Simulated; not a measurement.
```
! title: Effective band structure of YSc3Si4 (Y on 25 % of the Sc sites, one arrangement)
! method: DFT, LDA, plane-wave PAW, default files, scalar-relativistic
! program: unnamed code
! settings of one run: cutoff 420 eV, 4×4×4 k-mesh, Fermi-Dirac occupations, smearing width 0.05 eV, photon energies (21.2, 60, 100, 1486.7, 5950) eV, gaussian fwhm 0.15 eV, lorentzian fwhm at zero 0.1 eV, lorentzian slope 0.08 eV per eV, sample temperature 300 K, light linear, emission gaussian fwhm 0.8 eV, DOS method Gaussian, spectral half width 0.2 eV, supercell matrix ([0, 1, -1], [2, 1, -1], [-2, -2, -1]), paw
! cost: 2 runs, 4.9 min in all on 4 threads of Arm Neoverse V2, shared host (the runs of this entry)
! notes: The structure was built from a prototype and need not be the compound’s stable phase. The program’s warnings: gradients without spin orbit. At 1486.7 eV the valence spectrum has its highest listed peaks within 13 eV at 0.6 eV (Y 4d), 2.0 eV (mixed, Si 3p leading), 3.2 eV (mixed, Si 3p leading), 6.0 eV (Si 3s) and 9.7 eV (Si 3s), and the deeper Sc 3p line at 27.7 eV is higher still (without the spin–orbit splitting that a measurement shows).
! least gap of the main run, on its meshes and path: under 0.05 eV or none
! weight of the stored levels near the edges (6 eV each way at most) held by levels of under half a state: 27 %, in 23.0 levels a point
! strongest listed peak within 13 eV of the zero, at 1486.7 eV: 2.0 eV binding, led by Si 3p
! strongest listed peak within 13 eV of the zero, at 21.2 eV: 0.6 eV binding, mostly Sc 3d
! Sc 3d centre of the filled part: -2.14 eV (2.0 states an atom)
CELL_PARAMETERS angstrom
2.03354 5.03606 -3.70900
6.10063 -5.03606 -3.70900
-8.13417 0.00000 -3.70900
ATOMIC_POSITIONS crystal
Sc 0.74347 0.47136 0.54136
Sc 0.24267 0.96943 0.53609
Sc 0.91137 0.63502 0.20318
Sc 0.57811 0.30204 0.87180
Y 0.41602 0.13025 0.20260
Sc 0.07622 0.79954 0.86953
Sc 0.42336 0.69790 0.13058
Y 0.91798 0.19962 0.12827
Sc 0.59121 0.86310 0.79416
Y 0.25100 0.53749 0.46680
Sc 0.09062 0.36450 0.79551
Sc 0.75502 0.03146 0.46145
Si 0.06940 0.23000 0.44965
Si 0.57163 0.74276 0.44495
Si 0.24243 0.40275 0.10315
Si 0.90409 0.06801 0.77086
Si 0.74441 0.88791 0.10703
Si 0.40861 0.56924 0.78478
Si 0.09335 0.92528 0.22332
Si 0.59268 0.44413 0.22486
Si 0.26228 0.09578 0.88077
Si 0.91975 0.77176 0.55679
Si 0.76543 0.59345 0.88807
Si 0.42888 0.26723 0.56445
```

```
! title: ZrTiS4 (Zr on 50 % of the Ti sites, one arrangement): unfolded bands
! method: DFT, r2SCAN, plane-wave PAW, default files, scalar-relativistic
! program: unnamed code
! settings of one run: cutoff 500 eV, 4×4×4 k-mesh, Fermi-Dirac occupations, smearing width 0.02 eV, photon energies (21.2, 100, 900, 1486.7, 5414.7) eV, gaussian fwhm 0.6 eV, lorentzian fwhm at zero 0.1 eV, lorentzian slope 0.03 eV per eV, sample temperature 300 K, light linear, emission gaussian fwhm 0.2 eV, DOS method Gaussian, spectral half width 0.05 eV, supercell matrix ([0, 1, 1], [-2, 0, 0], [-2, -2, 1]), primitive lattice ([3.521, 0.0, 0.0], [-1.7605, 3.049275, -0.0], [-0.0, -0.0, 5.7725]) Å, paw
! cost: 2 runs, 6.4 min in all on 4 threads of Arm Neoverse V2, shared host (the runs of this entry)
! notes: The structure was built from a prototype and need not be the compound’s stable phase. The program’s warnings: gradients without spin orbit. At 1486.7 eV the valence spectrum has its highest listed peaks within 13 eV at 2.7 eV (S 3p) and 12.4 eV (S 3s), and the deeper Zr 4p line at 28.0 eV is higher still (without the spin–orbit splitting that a measurement shows). Semilocal Kohn–Sham gaps are too small.
! least gap of the main run, on its meshes and path: 0.55 eV
! valence top among the solved points: 0.01 eV, weight 0.97 at (0.03, 0.03, 0.00) of the small cell's zone
! conduction bottom among the solved points: 0.58 eV, weight 0.83 at (0.50, 0.00, 0.50) of the small cell's zone
! weight of the stored levels near the edges (6 eV each way at most) held by levels of under half a state: 50 %, in 30.0 levels a point
! strongest listed peak within 13 eV of the zero, at 1486.7 eV: 12.4 eV binding, mostly S 3s
! strongest listed peak within 13 eV of the zero, at 21.2 eV: 2.8 eV binding, mostly S 3p
! Ti 3d centre of the filled part: -3.73 eV (2.6 states an atom)
CELL_PARAMETERS angstrom
-1.76050 3.04928 5.77250
-7.04200 0.00000 0.00000
-3.52100 -6.09855 5.77250
ATOMIC_POSITIONS crystal
Ti 0.34075 0.83303 0.66347
Zr 0.34150 0.33313 0.66318
Ti 0.66299 0.66860 0.33534
Zr 0.99473 0.50179 0.00165
Ti 0.66349 0.16448 0.33517
Zr 0.99631 0.99904 0.00120
S 0.94106 0.36455 0.80077
S 0.95594 0.86436 0.79310
S 0.28787 0.18251 0.46961
S 0.60339 0.02345 0.15028
S 0.28705 0.70391 0.47019
S 0.60164 0.52368 0.15279
S 0.71581 0.80989 0.52283
S 0.73031 0.30965 0.51477
S 0.04356 0.63656 0.20630
S 0.39366 0.48264 0.85789
S 0.04479 0.13615 0.20423
S 0.39515 0.96259 0.85722
```

[Logs are printed without paths, hosts, clocks, repeated set-up lines and the standing remarks that a program may print on its own settings, such as how far it seeks lower states.]

[Hosts, paths, dates, database ids (printed as entryN), source tags and the programs' standing remarks are cut or masked in the printed files.]

[Maps of the electrostatic potential energy from the program leave out the sawtooth potential of an applied field or a dipole correction, so their vacuum need not be flat; work functions include it.]
